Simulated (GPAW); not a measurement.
# In2S2 monolayer: work function by functional and basis

Wanted: work functions and dipole of In2S2 monolayer, with the cost of each level. Where a layer proves gapped, the work function hangs on where the smearing puts the Fermi level, and the band edges take its place.

Program: GPAW 26.7.0. Level of theory: GPAW, PAW setups; layer in a repeated cell with vacuum, relaxation of atoms and in-plane cell, in the first sound run; inputs show where later runs differ. Results are calculated unless marked as measured.

Most raw output is cut from this account.

## Step 1: Set-up

The cell holds 4 atoms: 2 S and 2 In. Its edges and angles: a = 3.900 Å, b = 3.900 Å, c = 19.013 Å, α = 90.0°, β = 90.0°, γ = 120.0°. Vacuum lies along c.

As a file:

```cif
data_structure
_symmetry_space_group_name_H-M 'P 1'
_symmetry_Int_Tables_number 1
_cell_length_a 3.9000
_cell_length_b 3.9000
_cell_length_c 19.0126
_cell_angle_alpha 90.000
_cell_angle_beta 90.000
_cell_angle_gamma 120.000
_cell_volume 250.44
loop_
_atom_site_label
_atom_site_type_symbol
_atom_site_fract_x
_atom_site_fract_y
_atom_site_fract_z
_atom_site_occupancy
S1 S 0.33333 0.66667 0.36818 1
In2 In 0.00000 0.00000 0.42531 1
In3 In 0.00000 0.00000 0.57469 1
S4 S 0.33333 0.66667 0.63182 1
```

## Step 2: Relaxing the atoms

The atoms are relaxed first, since the surface dipole, and with it the work function, follows the positions of the outer layers.

File run.py:

```python
import json
import numpy as np
from ase import Atoms
from ase.filters import FrechetCellFilter
from ase.optimize import BFGS
from gpaw import GPAW, PW

slab = Atoms(
    ['S', 'In', 'In', 'S'],
    positions=[
        [-0.00000, 2.25167, 7.00000],
        [0.00000, 0.00000, 8.08628],
        [0.00000, 0.00000, 10.92628],
        [-0.00000, 2.25167, 12.01256]],
    cell=[[3.9, 0.0, 0.0], [-1.95, 3.3775, 0.0], [0.0, 0.0, 19.0126]],
    pbc=[True, True, True])

slab.calc = GPAW(mode=PW(600), xc='PBE', kpts={'size': (9, 9, 1), 'gamma': True},
                 occupations={'name': 'fermi-dirac', 'width': 0.05}, nbands='160%',
                 convergence={'density': 1e-05}, maxiter=200,
                 symmetry={'tolerance': 1e-3}, txt='slab.txt')
result = {}
# The in-plane cell is free; stress needs a cell that repeats along all three vectors
path = []
opt = BFGS(FrechetCellFilter(slab, mask=[1, 1, 0, 0, 0, 1]), maxstep=0.2)
opt.attach(lambda: path.append((slab.get_potential_energy(), slab.positions.tolist(), slab.get_forces().tolist())))
result['relaxed'] = bool(opt.run(fmax=0.02, steps=45))
result['path'] = path
result['cell'] = slab.cell.tolist()
print('in-plane lattice', slab.cell.cellpar().round(4)[[0, 1, 5]])
energy = slab.get_potential_energy()
fermi = slab.calc.get_fermi_level()
v = slab.calc.get_electrostatic_potential().mean((0, 1)) - fermi
n = slab.calc.get_pseudo_density().mean((0, 1))
L = slab.cell[2, 2]
z = np.arange(len(v)) * L / len(v)
low, high = slab.positions[:, 2].min(), slab.positions[:, 2].max()
below, above = np.interp([low - 4.8, high + 4.8], z, v)
slopes = [np.interp(x, z, np.gradient(v, z)) for x in (low - 4.8, high + 4.8)]
eps = np.array([[slab.calc.get_eigenvalues(k, s) for k in range(len(slab.calc.get_ibz_k_points()))]
                for s in range(slab.calc.get_number_of_spins())]) - fermi
top, bottom = eps[eps < 0].max(), eps[eps > 0].min()
dipole = slab.get_dipole_moment()[2]
print(f'energy {energy:.4f} eV, Fermi level {fermi:.4f} eV, dipole {dipole:.5f} e A')
print(f'potential 4.8 A off the faces, from the Fermi level: lower {below:.4f} eV, upper {above:.4f} eV')
print(f'slope of the potential there: lower {slopes[0]:.5f}, upper {slopes[1]:.5f} eV/A')
print(f'nearest levels on the mesh: {top:.4f} and {bottom:.4f} eV')
print('magnetic moment', round(slab.get_magnetic_moment(), 3))
result.update(energy=energy, fermi=fermi, dipole=dipole, below=below, above=above, slopes=slopes, edges=[top, bottom],
              z=z.tolist(), v=v.tolist(), n=n.tolist(), positions=slab.positions.tolist(),
              forces=slab.get_forces(apply_constraint=False).tolist(), moments=slab.get_magnetic_moments().tolist())
json.dump(result, open('result.json', 'w'))
```

The run is started by

```
$ OMP_NUM_THREADS=1 OPENBLAS_NUM_THREADS=1 python run.py
```

Run time: 7.7 min. Hardware: 1 thread of Arm Neoverse V2, shared host; peak memory 0.49 GiB.

Numbers from this step:

* dipole along the normal: -5.39e-4 e·Å
* levels nearest the Fermi level on the mesh: -0.9132, 0.7759 eV from the Fermi level

Table of electrostatic potential energy of an electron (without an applied field's), less the Fermi level, planar mean by z:

| z (Å) | electrostatic potential energy of an electron (without an applied field's), less the Fermi level, planar mean (eV) |
| --- | --- |
| 0.0 | 5.44 |
| 0.5 | 5.44 |
| 1.0 | 5.44 |
| 1.5 | 5.44 |
| 2.0 | 5.44 |
| 2.5 | 5.44 |
| 3.0 | 5.44 |
| 3.5 | 5.44 |
| 4.0 | 5.43 |
| 4.5 | 5.42 |
| 5.0 | 5.34 |
| 5.5 | 4.99 |
| 6.0 | 3.33 |
| 6.5 | -3.49 |
| 7.0 | -12.3 |
| 7.5 | -7.90 |
| 8.0 | -13.4 |
| 8.5 | -7.65 |
| 9.0 | 0.157 |
| 9.5 | 2.22 |
| 10.0 | 0.261 |
| 10.5 | -7.38 |
| 11.0 | -13.5 |
| 11.5 | -7.96 |
| 12.0 | -12.2 |
| 12.5 | -3.76 |
| 13.0 | 3.25 |
| 13.5 | 4.97 |
| 14.0 | 5.34 |
| 14.5 | 5.42 |
| 15.0 | 5.44 |
| 15.5 | 5.44 |
| 16.0 | 5.44 |
| 16.5 | 5.44 |
| 17.0 | 5.44 |
| 17.5 | 5.44 |
| 18.0 | 5.44 |
| 18.5 | 5.44 |

The pseudo valence density, planar mean by z:

| z (Å) | pseudo valence density, planar mean (e/Å³) |
| --- | --- |
| 3.5 | 5.3e-5 |
| 4.0 | 2.4e-4 |
| 4.5 | 0.00111 |
| 5.0 | 0.00518 |
| 5.5 | 0.0244 |
| 6.0 | 0.105 |
| 6.5 | 0.277 |
| 7.0 | 0.324 |
| 7.5 | 0.481 |
| 8.0 | 0.988 |
| 8.5 | 0.481 |
| 9.0 | 0.133 |
| 9.5 | 0.0818 |
| 10.0 | 0.130 |
| 10.5 | 0.465 |
| 11.0 | 0.997 |
| 11.5 | 0.486 |
| 12.0 | 0.327 |
| 12.5 | 0.281 |
| 13.0 | 0.109 |
| 13.5 | 0.0255 |
| 14.0 | 0.00539 |
| 14.5 | 0.00115 |
| 15.0 | 2.5e-4 |
| 15.5 | 5.5e-5 |

The relaxation lowered the energy of the cell by 0.0681 eV (energies extrapolated to zero smearing; the optimiser's log prints free energies). The largest force left on a free atom is 0.0059 eV/Å.

## Step 3: The slab's potential

The work function is the vacuum plateau of the electrostatic potential less the Fermi level; a dipole layer lets the two faces have plateaus of their own.

This step: GPAW, PAW setups; slab in vacuum (GPAW 26.7.0).

The cell differs from the one that the last finished run ended in (c 19.013 → 19.177 Å).

run.py, as its differences from that of step 2:

```diff
@@ -3,4 +3,2 @@
 from ase import Atoms
-from ase.filters import FrechetCellFilter
-from ase.optimize import BFGS
 from gpaw import GPAW, PW
@@ -10,22 +8,15 @@
     positions=[
-        [-0.00000, 2.25167, 7.00000],
-        [0.00000, 0.00000, 8.08628],
-        [0.00000, 0.00000, 10.92628],
-        [-0.00000, 2.25167, 12.01256]],
-    cell=[[3.9, 0.0, 0.0], [-1.95, 3.3775, 0.0], [0.0, 0.0, 19.0126]],
-    pbc=[True, True, True])
+        [-0.00000, 2.25842, 7.00000],
+        [0.00000, -0.00000, 8.17841],
+        [-0.00000, 0.00000, 10.99807],
+        [-0.00000, 2.25842, 12.17648]],
+    cell=[[3.91168, -0.0, 0.0], [-1.95584, 3.38762, 0.0], [0.0, 0.0, 19.1765]],
+    pbc=[True, True, False])
 
-slab.calc = GPAW(mode=PW(600), xc='PBE', kpts={'size': (9, 9, 1), 'gamma': True},
+slab.calc = GPAW(mode=PW(400), xc='PBE', kpts={'size': (9, 9, 1), 'gamma': True},
                  occupations={'name': 'fermi-dirac', 'width': 0.05}, nbands='160%',
                  convergence={'density': 1e-05}, maxiter=200,
+                 poissonsolver={'dipolelayer': 'xy'},
                  symmetry={'tolerance': 1e-3}, txt='slab.txt')
 result = {}
-# The in-plane cell is free; stress needs a cell that repeats along all three vectors
-path = []
-opt = BFGS(FrechetCellFilter(slab, mask=[1, 1, 0, 0, 0, 1]), maxstep=0.2)
-opt.attach(lambda: path.append((slab.get_potential_energy(), slab.positions.tolist(), slab.get_forces().tolist())))
-result['relaxed'] = bool(opt.run(fmax=0.02, steps=45))
-result['path'] = path
-result['cell'] = slab.cell.tolist()
-print('in-plane lattice', slab.cell.cellpar().round(4)[[0, 1, 5]])
 energy = slab.get_potential_energy()
```

Elapsed: 26 s, on 1 thread; peak memory 0.22 GiB.

Numbers from this step:

* dipole along the normal: -3.53e-4 e·Å
* levels nearest the Fermi level on the mesh: -0.9111, 0.7749 eV from the Fermi level
* upper work function: 5.445 eV
* lower work function: 5.442 eV
* upper ionisation energy: 6.356 eV

The electrostatic potential energy of an electron (without an applied field's), less the Fermi level, planar mean by z:

z (Å), electrostatic potential energy of an electron (without an applied field's), less the Fermi level, planar mean (eV) and a bar from the least value:
```
      0.0        5.4 ##############################
      0.5        5.4 ##############################
      1.0        5.4 ##############################
      1.5        5.4 ##############################
      2.0        5.4 ##############################
      2.5        5.4 ##############################
      3.0        5.4 ##############################
      3.5        5.4 ##############################
      4.0        5.4 ##############################
      4.5        5.4 ##############################
      5.0        5.4 ##############################
      5.5        5.1 #############################
      6.0        3.8 ###########################
      6.5       -1.7 ###################
      7.0      -12.3 ##
      7.5       -7.9 #########
      8.0      -12.7 #
      8.5       -9.4 #######
      9.0       -0.7 ####################
      9.5        2.2 #########################
     10.0        0.9 #######################
     10.5       -5.7 ############
     11.0      -13.6 
     11.5       -8.5 ########
     12.0      -11.4 ####
     12.5       -5.8 ############
     13.0        2.7 ##########################
     13.5        4.8 #############################
     14.0        5.3 ##############################
     14.5        5.4 ##############################
     15.0        5.4 ##############################
     15.5        5.4 ##############################
     16.0        5.4 ##############################
     16.5        5.4 ##############################
     17.0        5.4 ##############################
     17.5        5.4 ##############################
     18.0        5.4 ##############################
     18.5        5.4 ##############################
     19.0        5.4 ##############################
```

Table of pseudo valence density, planar mean by z:

| z (Å) | pseudo valence density, planar mean (e/Å³) |
| --- | --- |
| 0.00 | 0 |
| 0.43 | 0 |
| 1.07 | 0 |
| 1.49 | 0 |
| 2.13 | 0 |
| 2.56 | 2.6e-6 |
| 2.98 | 9.0e-6 |
| 3.62 | 5.9e-5 |
| 4.05 | 2.1e-4 |
| 4.69 | 0.00148 |
| 5.11 | 0.00551 |
| 5.54 | 0.0208 |
| 6.18 | 0.135 |
| 6.61 | 0.283 |
| 7.24 | 0.383 |
| 7.67 | 0.517 |
| 8.10 | 1.03 |
| 8.74 | 0.293 |
| 9.16 | 0.114 |
| 9.80 | 0.0880 |
| 10.23 | 0.174 |
| 10.87 | 0.944 |
| 11.29 | 0.752 |
| 11.72 | 0.440 |
| 12.36 | 0.294 |
| 12.78 | 0.214 |
| 13.42 | 0.0402 |
| 13.85 | 0.0107 |
| 14.28 | 0.00285 |
| 14.92 | 4.0e-4 |
| 15.34 | 1.1e-4 |
| 15.98 | 1.7e-5 |
| 16.41 | 5.0e-6 |
| 16.83 | 1.6e-6 |
| 17.47 | 0 |
| 17.90 | 0 |
| 18.54 | 0 |
| 18.96 | 0 |

The layer is gapped, so the Fermi level lies somewhere inside the gap, set by smearing and numerics, and these work functions are no property of the material; the band edges below the vacuum level are. The potential is flat to 1.5e-4 eV/Å where it is read, so the vacuum is wide enough.

## Step 4: OptPBE vdW: xc = "optPBE-vdW"

The same geometry under optPBE-vdW, to see how far the functional moves the levels against the vacuum (the van der Waals functionals take revPBE setups).

run.py, as its differences from that of step 3:

```diff
@@ -15,3 +15,3 @@
 
-slab.calc = GPAW(mode=PW(400), xc='PBE', kpts={'size': (9, 9, 1), 'gamma': True},
+slab.calc = GPAW(mode=PW(400), xc='optPBE-vdW', kpts={'size': (9, 9, 1), 'gamma': True},
                  occupations={'name': 'fermi-dirac', 'width': 0.05}, nbands='160%',
```

The job ended after 31 s (1 thread; peak memory 0.4 GiB).

This step gave:

* levels nearest the Fermi level on the mesh: -0.9104, 0.7747 eV from the Fermi level
* upper work function: 5.675 eV
* lower work function: 5.671 eV
* upper ionisation energy: 6.585 eV

Table of electrostatic potential energy of an electron (without an applied field's), less the Fermi level, planar mean by z:

| z (Å) | electrostatic potential energy of an electron (without an applied field's), less the Fermi level, planar mean (eV) |
| --- | --- |
| 0.0 | 5.67 |
| 0.5 | 5.67 |
| 1.0 | 5.67 |
| 1.5 | 5.67 |
| 2.0 | 5.67 |
| 2.5 | 5.67 |
| 3.0 | 5.67 |
| 3.5 | 5.67 |
| 4.0 | 5.67 |
| 4.5 | 5.65 |
| 5.0 | 5.58 |
| 5.5 | 5.28 |
| 6.0 | 3.94 |
| 6.5 | -1.61 |
| 7.0 | -12.3 |
| 7.5 | -7.88 |
| 8.0 | -12.7 |
| 8.5 | -9.38 |
| 9.0 | -0.686 |
| 9.5 | 2.11 |
| 10.0 | 0.862 |
| 10.5 | -5.70 |
| 11.0 | -13.6 |
| 11.5 | -8.43 |
| 12.0 | -11.3 |
| 12.5 | -5.75 |
| 13.0 | 2.78 |
| 13.5 | 5.01 |
| 14.0 | 5.52 |
| 14.5 | 5.64 |
| 15.0 | 5.67 |
| 15.5 | 5.67 |
| 16.0 | 5.67 |
| 16.5 | 5.67 |
| 17.0 | 5.67 |
| 17.5 | 5.67 |
| 18.0 | 5.67 |
| 18.5 | 5.67 |
| 19.0 | 5.67 |

Pseudo valence density, planar mean against z:

| z (Å) | pseudo valence density, planar mean (e/Å³) |
| --- | --- |
| 3 | 1.4e-5 |
| 4 | 2.5e-4 |
| 5 | 0.00440 |
| 6 | 0.0852 |
| 7 | 0.301 |
| 8 | 0.906 |
| 9 | 0.160 |
| 10 | 0.112 |
| 11 | 1.00 |
| 12 | 0.357 |
| 13 | 0.134 |
| 14 | 0.00742 |
| 15 | 4.1e-4 |
| 16 | 2.3e-5 |

Force by atom:

| atom | x (eV/Å) | y (eV/Å) | z (eV/Å) | size |
| --- | --- | --- | --- | --- |
| S1 | 0.000 | 0.000 | -0.212 | 0.212 |
| In2 | 0.000 | 0.000 | 0.092 | 0.092 |
| In3 | 0.000 | 0.000 | -0.092 | 0.092 |
| S4 | 0.000 | 0.000 | 0.212 | 0.212 |

The highest filled level lies 0.910 eV under the Fermi level, so the ionisation energy from the upper face is 5.675 + 0.910 = 6.585 eV, against 6.356 eV in the base run.

## Step 5: Self-consistent run: xc = "RPBE"

The same geometry under RPBE, to see how far the functional moves the levels against the vacuum.

run.py, as its differences from that of step 4:

```diff
@@ -15,3 +15,3 @@
 
-slab.calc = GPAW(mode=PW(400), xc='optPBE-vdW', kpts={'size': (9, 9, 1), 'gamma': True},
+slab.calc = GPAW(mode=PW(400), xc='RPBE', kpts={'size': (9, 9, 1), 'gamma': True},
                  occupations={'name': 'fermi-dirac', 'width': 0.05}, nbands='160%',
```

Run time: 26 s. Hardware: 1 thread; peak memory 0.22 GiB.

Numbers from this step:

```
levels nearest the Fermi level on the mesh : -0.9576, 0.8219 eV from the Fermi level
upper work function                        : 5.329 eV
lower work function                        : 5.326 eV
upper ionisation energy                    : 6.287 eV
```

The highest filled level lies 0.958 eV under the Fermi level, so the ionisation energy from the upper face is 5.329 + 0.958 = 6.287 eV, against 6.356 eV in the base run.

## Step 6: Self-consistent run: xc = "revPBE"

The same geometry under revPBE, to see how far the functional moves the levels against the vacuum.

run.py, as its differences from that of step 5:

```diff
@@ -15,3 +15,3 @@
 
-slab.calc = GPAW(mode=PW(400), xc='RPBE', kpts={'size': (9, 9, 1), 'gamma': True},
+slab.calc = GPAW(mode=PW(400), xc='revPBE', kpts={'size': (9, 9, 1), 'gamma': True},
                  occupations={'name': 'fermi-dirac', 'width': 0.05}, nbands='160%',
```

It took 26 s on 1 thread; peak memory 0.22 GiB.

Numbers from this step:

- levels nearest the Fermi level on the mesh: -0.9495, 0.8131 eV from the Fermi level
- upper work function: 5.327 eV
- lower work function: 5.324 eV
- upper ionisation energy: 6.277 eV

The highest filled level lies 0.949 eV under the Fermi level, so the ionisation energy from the upper face is 5.327 + 0.949 = 6.277 eV, against 6.356 eV in the base run.

## Step 7: Self-consistent run: xc = "LDA"

The same geometry under LDA, to see how far the functional moves the levels against the vacuum.

run.py, as its differences from that of step 6:

```diff
@@ -15,3 +15,3 @@
 
-slab.calc = GPAW(mode=PW(400), xc='revPBE', kpts={'size': (9, 9, 1), 'gamma': True},
+slab.calc = GPAW(mode=PW(400), xc='LDA', kpts={'size': (9, 9, 1), 'gamma': True},
                  occupations={'name': 'fermi-dirac', 'width': 0.05}, nbands='160%',
```

Elapsed: 25 s, on 1 thread; peak memory 0.21 GiB.

This step gave:

```
levels nearest the Fermi level on the mesh : -0.8211, 0.6861 eV from the Fermi level
upper work function                        : 5.723 eV
lower work function                        : 5.719 eV
upper ionisation energy                    : 6.544 eV
```

The electrostatic potential energy of an electron (without an applied field's), less the Fermi level, planar mean by z:

| z (Å) | electrostatic potential energy of an electron (without an applied field's), less the Fermi level, planar mean (eV) |
| --- | --- |
| 0.0 | 5.72 |
| 0.5 | 5.72 |
| 1.0 | 5.72 |
| 1.5 | 5.72 |
| 2.0 | 5.72 |
| 2.5 | 5.72 |
| 3.0 | 5.72 |
| 3.5 | 5.72 |
| 4.0 | 5.72 |
| 4.5 | 5.70 |
| 5.0 | 5.64 |
| 5.5 | 5.37 |
| 6.0 | 4.06 |
| 6.5 | -1.44 |
| 7.0 | -12.0 |
| 7.5 | -7.56 |
| 8.0 | -12.3 |
| 8.5 | -8.97 |
| 9.0 | -0.200 |
| 9.5 | 2.60 |
| 10.0 | 1.35 |
| 10.5 | -5.25 |
| 11.0 | -13.3 |
| 11.5 | -8.11 |
| 12.0 | -11.1 |
| 12.5 | -5.55 |
| 13.0 | 2.91 |
| 13.5 | 5.11 |
| 14.0 | 5.59 |
| 14.5 | 5.70 |
| 15.0 | 5.72 |
| 15.5 | 5.72 |
| 16.0 | 5.72 |
| 16.5 | 5.72 |
| 17.0 | 5.72 |
| 17.5 | 5.72 |
| 18.0 | 5.72 |
| 18.5 | 5.72 |
| 19.0 | 5.72 |

The highest filled level lies 0.821 eV under the Fermi level, so the ionisation energy from the upper face is 5.723 + 0.821 = 6.544 eV, against 6.356 eV in the base run.

## Step 8: Self-consistent run: xc = "vdW-DF2"

The same geometry under vdW-DF2, to see how far the functional moves the levels against the vacuum (the van der Waals functionals take revPBE setups).

run.py, as its differences from that of step 7:

```diff
@@ -15,3 +15,3 @@
 
-slab.calc = GPAW(mode=PW(400), xc='LDA', kpts={'size': (9, 9, 1), 'gamma': True},
+slab.calc = GPAW(mode=PW(400), xc='vdW-DF2', kpts={'size': (9, 9, 1), 'gamma': True},
                  occupations={'name': 'fermi-dirac', 'width': 0.05}, nbands='160%',
```

The job ended after 31 s (1 thread; peak memory 0.4 GiB).

This step gave:

```
levels nearest the Fermi level on the mesh : -0.8520, 0.7180 eV from the Fermi level
upper work function                        : 5.893 eV
lower work function                        : 5.889 eV
upper ionisation energy                    : 6.745 eV
```

The highest filled level lies 0.852 eV under the Fermi level, so the ionisation energy from the upper face is 5.893 + 0.852 = 6.745 eV, against 6.356 eV in the base run.

## Step 9: Real-space grid: mode = "fd"

A real-space grid is a second complete basis, so it checks the plane-wave result.

run.py, as its differences from that of step 8:

```diff
@@ -3,3 +3,3 @@
 from ase import Atoms
-from gpaw import GPAW, PW
+from gpaw import GPAW
 
@@ -15,3 +15,3 @@
 
-slab.calc = GPAW(mode=PW(400), xc='vdW-DF2', kpts={'size': (9, 9, 1), 'gamma': True},
+slab.calc = GPAW(mode='fd', h=0.18, xc='PBE', kpts={'size': (9, 9, 1), 'gamma': True},
                  occupations={'name': 'fermi-dirac', 'width': 0.05}, nbands='160%',
```

It took 2 min on 1 thread; peak memory 0.65 GiB.

This step gave:

| Property | Result |
| --- | --- |
| dipole along the normal | -3.54e-4 e·Å |
| levels nearest the Fermi level on the mesh | -0.9130, 0.7759 eV from the Fermi level |
| upper work function | 5.441 eV |
| lower work function | 5.438 eV |
| upper ionisation energy | 6.354 eV |

Table of electrostatic potential energy of an electron (without an applied field's), less the Fermi level, planar mean by z:

| z (Å) | electrostatic potential energy of an electron (without an applied field's), less the Fermi level, planar mean (eV) |
| --- | --- |
| 0.0 | 5.44 |
| 0.5 | 5.44 |
| 1.0 | 5.44 |
| 1.5 | 5.44 |
| 2.0 | 5.44 |
| 2.5 | 5.44 |
| 3.0 | 5.44 |
| 3.5 | 5.44 |
| 4.0 | 5.43 |
| 4.5 | 5.42 |
| 5.0 | 5.36 |
| 5.5 | 5.09 |
| 6.0 | 3.80 |
| 6.5 | -1.74 |
| 7.0 | -12.4 |
| 7.5 | -7.89 |
| 8.0 | -12.7 |
| 8.5 | -9.39 |
| 9.0 | -0.652 |
| 9.5 | 2.16 |
| 10.0 | 0.887 |
| 10.5 | -5.68 |
| 11.0 | -13.7 |
| 11.5 | -8.50 |
| 12.0 | -11.4 |
| 12.5 | -5.82 |
| 13.0 | 2.63 |
| 13.5 | 4.84 |
| 14.0 | 5.31 |
| 14.5 | 5.41 |
| 15.0 | 5.44 |
| 15.5 | 5.44 |
| 16.0 | 5.44 |
| 16.5 | 5.44 |
| 17.0 | 5.44 |
| 17.5 | 5.44 |
| 18.0 | 5.44 |
| 18.5 | 5.44 |
| 19.0 | 5.44 |

The highest filled level lies 0.913 eV under the Fermi level, so the ionisation energy from the upper face is 5.441 + 0.913 = 6.354 eV, against 6.356 eV in the base run.

[end of part 1 of 2]

[Logs are printed without paths, hosts, clocks, repeated set-up lines and the standing remarks that a program may print on its own settings, such as how far it seeks lower states.]

[Hosts, paths, dates, database ids (printed as entryN), source tags and the programs' standing remarks are cut or masked in the printed files.]
